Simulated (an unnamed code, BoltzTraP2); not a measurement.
# Band extrema and thermoelectric coefficients of K3SBr (invented, antiperovskite type), part 3 of 3

How do electrons and holes move in K3SBr (invented, antiperovskite type)? Find the band edges, their curvature and the transport coefficients against doping.

unnamed code; DFT PBE, scalar-relativistic, plane waves, PAW.

So far, gap on the ground-state mesh (eV): step 2 (a first look on a coarse mesh) 1.62; step 3 (relaxation, k-mesh 4×4×4) 1.73; step 4 (relaxing the structure, k-mesh 6×6×6) 1.73; step 6 (bands over the whole zone) 1.73; step 7 (effective masses) 1.73.

### Step 9. The same bands in BoltzTraP2 (continued)

Resolved: 1.6 or more steps of the interpolation mesh to the thermal or Fermi wavevector, and some 400 points in the thermal shell; interpolated between the rows of .condtens and .halltens to the stated doping; x, y and z agree. Transport, by row:

```csv
T (K),"doping (cm^-3, + holes)",mu - E_VBM (eV),S x (uV/K),sigma/tau x (1/(Ω m s)),kappa_e/tau x (W/(m K s)),"R_H xyz, B along z (cm³/C)",resolved by the mesh
250,-1.00e21,2.42,1.4,4.44e19,2.52e14,-0.00612,no
250,-3.00e20,2.077,-34.7,1.61e19,9.87e13,-0.0211,no
250,-1.00e20,1.899,-44.6,6.07e18,3.52e13,-0.0626,no
250,-3.00e19,1.8,-100.1,1.91e18,9.98e12,-0.208,no
250,-1.00e19,1.75,-176.7,6.14e17,3.23e12,-0.652,no
250,-1.00e18,1.688,-354.3,6.45e16,3.15e11,-6.24,no
250,1.00e18,0.1195,704,1.58e16,8.02e10,3.05,yes
250,1.00e19,0.0697,506,1.58e17,8.07e11,0.302,yes
250,3.00e19,0.0454,412.1,4.76e17,2.43e12,0.099,yes
250,1.00e20,0.0175,310.9,1.59e18,8.19e12,0.0279,yes
250,3.00e20,-0.0116,224.4,4.75e18,2.48e13,0.0077,yes
250,1.00e21,-0.0518,145.6,1.51e19,7.80e13,0.00123,yes
500,-1.00e21,2.418,-23.6,4.31e19,5.24e14,-0.00627,yes
500,-3.00e20,2.071,-48.8,1.62e19,1.88e14,-0.0209,no
500,-1.00e20,1.891,-94,5.95e18,6.42e13,-0.0628,no
500,-3.00e19,1.781,-171.7,1.85e18,1.81e13,-0.21,no
500,-1.00e19,1.715,-257,6.20e17,5.87e12,-0.633,yes
500,-1.00e18,1.607,-450.1,6.23e16,5.81e11,-6.32,yes
500,1.00e18,0.2912,798.7,1.43e16,1.08e11,1.45,yes
500,1.00e19,0.1918,600.4,1.43e17,1.09e12,0.144,yes
500,3.00e19,0.1442,506,4.30e17,3.26e12,0.0475,yes
500,1.00e20,0.0913,402.9,1.43e18,1.08e13,0.0138,yes
500,3.00e20,0.0411,310,4.26e18,3.21e13,0.0042,yes
500,1.00e21,-0.0204,211.3,1.38e19,1.04e14,9.47e-4,yes
750,-1.00e21,2.413,-38.2,4.30e19,7.77e14,-0.00628,yes
750,-3.00e20,2.062,-72.5,1.59e19,2.67e14,-0.021,yes
750,-1.00e20,1.875,-131.4,5.82e18,8.84e13,-0.0629,no
750,-3.00e19,1.749,-218.4,1.80e18,2.56e13,-0.21,yes
750,-1.00e19,1.663,-307.7,6.06e17,8.38e12,-0.631,yes
750,-1.00e18,1.507,-503.5,6.08e16,8.31e11,-6.31,yes
750,1.00e18,0.4785,833.6,1.33e16,1.17e11,0.989,yes
750,1.00e19,0.3295,635.2,1.33e17,1.17e12,0.0987,yes
750,3.00e19,0.2583,540.6,3.98e17,3.50e12,0.0327,yes
750,1.00e20,0.1796,436.9,1.32e18,1.17e13,0.00965,yes
750,3.00e20,0.1061,342.5,3.95e18,3.48e13,0.00306,yes
750,1.00e21,0.0195,239.4,1.29e19,1.15e14,7.92e-4,yes
```

### Step 10. Another input tried

In this try the input is made faulty on purpose, to show what that does.

An input tried on the way.

This step: DFT PBE, scalar-relativistic, plane waves, PAW (unnamed code).

The input, input.yaml:

```yaml
crystal:
  lattice:
    - [5.9943754532, 0.0, 0.0]
    - [0.0, 5.9943754532, 0.0]
    - [0.0, 0.0, 5.9943754532]
  atoms:
    - { symbol: Br, position: [0.0, 0.0, 0.0] }
    - { symbol: S, position: [0.5, 0.5, 0.5] }
    - { symbol: K, position: [0.5, 0.5, 0.0] }
    - { symbol: K, position: [0.5, 0.0, 0.5] }
    - { symbol: K, position: [0.0, 0.5, 0.5] }
kpoints:
  mp_grid: { grid: [6, 6, 6] }
hamiltonian:
  xc: pbe
scf:
  occupations: { method: fixed }
output:
  forces: true
  stress: true
  eigenvalues: true
phonons:
  method: dfpt
  qpoints: [[0, 0, 0]]
  electron_phonon_deformation_potentials: { window_half_width: 1.0 }
```

On the command line:

```bash
> dft run input.yaml --threads 4 --pin off --max-ram 9216MiB --backend cpu --events-out ev --progress --plain --runs-dir out
```

Numbers of over 12 decimals in the logs are rounded to 6 here.

Log:

```text
Error: phonons.electron_phonon_deformation_potentials: without scf.occupations: <smearing|tetrahedron|explicit> — under fixed occupations the pass over k and k+q converges the filled bands alone, so the bands above them are not fit to be written, and the export is of the bands about the Fermi level of a smeared state; use a smeared scf.occupations method
```

Run time: 0.02 s. Hardware: 4 threads of Arm Neoverse V2, shared host; peak memory 0.031 GiB.

The input was rejected at the start.

The program's message: “Error: phonons.electron_phonon_deformation_potentials: without scf.occupations: <smearing|tetrahedron|explicit> — under fixed occupations the pass over k and k+q converges the filled bands alone, so t …”

The fault put into the input: the export needs empty bands converged at k and k + q, which fixed occupations do not give.

### Step 11. What came out

| Property | Result |
| --- | --- |
| gap | 1.725 eV, direct |
| valence-band maximum | Γ |
| conduction-band minimum | Γ |
| electron masses (mₑ) | 0.408, 0.408, 0.408 |
| hole masses along [100], from the top branch down (mₑ) | 4.76, 4.76, 0.469 |
| hole masses along [111], from the top branch down (mₑ) | 1.48, 1.48, 0.839 |
| Seebeck coefficient at 300 K, n-type 1e19 cm⁻³ (x, y, z) | -196, -196, -196 µV/K |
| Seebeck coefficient at 300 K, p-type 1e19 cm⁻³ (x, y, z) | 538, 538, 538 µV/K |

In words: K3SBr (invented, antiperovskite type) has a direct gap of 1.73 eV at this level, from Γ to Γ, with conductivity masses of 0.41 mₑ (from the curvature) for electrons and 1.8 mₑ (thermal average) for holes. The conduction valley is nearly isotropic. The valence top is 3-fold degenerate, so holes have several branches whose masses depend on direction. Spin–orbit coupling, left out here, would split a branch off, which lowers the hole density of states and the p-type Seebeck coefficient. At 1e20 cm⁻³ and 300 K the power factor over τ is larger for holes, by a factor of 8.4; equal relaxation times are assumed, which favours heavy bands. Between 1e17 and 1e18 cm⁻³ the Seebeck coefficient of holes falls by 198 µV/K, the (k/e) ln 10 = 198 µV/K a decade of a non-degenerate gas. Semilocal functionals usually give gaps that are too small, and light masses that are too light along with them. Spin–orbit coupling is left out, which can shift and split bands of the heavier elements. The structure was built on a prototype and is not known to exist; its stability against other structures was not tested. A zone-centre mode is imaginary: this structure is unstable and would distort.

[Launcher and loader lines and one remark on files are left out of these logs.]

[Logs are printed without paths, hosts, clocks, repeated set-up lines and the standing remarks that a program may print on its own settings, such as how far it seeks lower states.]

[Hosts, paths, dates, database ids (printed as entryN), source tags and the programs' standing remarks are cut or masked in the printed files.]
